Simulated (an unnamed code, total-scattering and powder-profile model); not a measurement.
# Reading a pair distribution function

The sample is crystalline EuIn2N2. Simulated PDF in the usual small-box form: Gaussian pair peaks weighted by bi bj/⟨b⟩² (atomic numbers for X-rays), the baseline −4πρ₀r, resolution damping and a Fourier cut at Qmax. Settings: X-ray weights (bi = Z), Uiso Eu 0.0046, In 0.006, N 0.009 Å², Qmax 20 Å⁻¹, Qdamp 0.04 Å⁻¹, Qbroad 0.02 Å⁻¹, δ₂ 0 Å², r up to 20.0 Å.

```text
 0.90  -0.65   1.00  -0.52   1.10  -0.73   1.20  -0.86
 1.30  -0.71   1.40  -0.90   1.50  -1.07   1.60  -0.91
 1.70  -1.06   1.80  -1.28   1.90  -1.10   2.00  -1.21
 2.10  -1.40   2.20  -0.90   2.30  -0.43   2.40  -0.49
 2.50  -0.68   2.60  -1.26   2.70  -1.26   2.80   0.63
 2.90   2.06   3.00   0.82   3.10  -0.89   3.20  -1.40
 3.30  -1.03   3.40   1.62   3.50   5.63   3.60   5.88
 3.70   1.68   3.80  -1.82   3.90  -1.80   4.00   0.57
 4.10   2.64   4.20   1.65   4.30  -1.39   4.40  -2.77
 4.50  -2.50   4.60  -2.41   4.70  -1.99   4.80  -1.62
 4.90  -2.26   5.00  -2.49   5.10  -2.41   5.20  -2.47
 5.30   0.90   5.40   6.66   5.50   6.48   5.60   0.99
 5.70  -0.39   5.80   1.74   5.90   0.45   6.00  -2.44
 6.10  -3.19   6.20  -3.44   6.30  -1.97   6.40   3.19
 6.50   6.68   6.60   4.56   6.70   1.57   6.80   1.00
 6.90   0.35   7.00  -0.90   7.10  -0.96   7.20  -1.05
 7.30  -2.62   7.40  -3.79   7.50  -3.40   7.60  -3.43
 7.70  -4.11   7.80  -2.50   7.90   1.10   8.00   2.54
 8.10   1.38   8.20   0.71   8.30   0.01   8.40  -2.28
 8.50  -2.67   8.60   1.48   8.70   6.12   8.80   7.32
 8.90   6.32   9.00   4.93   9.10   2.85   9.20   0.28
 9.30  -1.86   9.40  -3.57   9.50  -4.86   9.60  -4.85
 9.70  -3.04   9.80  -0.69   9.90   0.26  10.00  -0.70
10.10  -2.38  10.20  -3.31  10.30  -2.83  10.40  -0.91
10.50   2.27  10.60   5.67  10.70   6.67  10.80   3.82
10.90  -0.34  11.00  -2.88  11.10  -4.23  11.20  -4.56
11.30  -1.91  11.40   2.51  11.50   3.79  11.60   0.47
11.70  -3.34  11.80  -3.10
```
(pairs of r in Å and G in Å⁻²)

Q: Which pairs make the first peaks, at what distances and how many?

| maximum (Å) | G (Å⁻²) | heaviest pairs near it |
| --- | --- | --- |
| 2.34 | -0.4 | In–N 2.385 Å, 4 per In on average |
| 2.90 | 2.1 | In–In 2.914 Å, 4 per In on average |
| 3.55 | 6.5 | Eu–In 3.564 Å, 8 per Eu on average |
| 4.12 | 2.7 | In–In 4.121 Å, 4 per In on average; Eu–Eu 4.121 Å, 4 per Eu on average |

Weights bi bj/⟨b⟩² an atom pair: Eu–Eu 3.24, Eu–In 2.52, Eu–N 0.36, In–In 1.96, In–N 0.28, N–N 0.04.

Below the shortest distance G follows −4πρ₀r with ρ₀ = 0.0506 Å⁻³, a slope of -0.636 Å⁻³. The cut at Qmax adds ripples of period 2π/Qmax = 0.31 Å.

The structure:

Space group Fmmm (no. 69), a = 5.8251 Å, b = 5.8298 Å, c = 11.6342 Å.

| site | atom | x | y | z |
| --- | --- | --- | --- | --- |
| 4a | Eu | 0 | 0 | 0 |
| 8f | In | 3/4 | 3/4 | 1/4 |
| 8i | N | 1/2 | 0 | 0.1468 |

The structure is made up (other elements in a known structure type) and was relaxed with DFT (PBE) in that symmetry; it need not be stable.

Run time: 52 s on 4 threads of Intel Xeon Platinum 8488C (Sapphire Rapids), shared host (unnamed code, cell relaxation, PBE, spin-polarised, EuIn2N2, 5 atoms, k-mesh 7×7×7, cutoff 420 eV).

[Logs are printed without paths, hosts, clocks, repeated set-up lines and the standing remarks that a program may print on its own settings, such as how far it seeks lower states.]

[A formula made up here can match a known compound.]
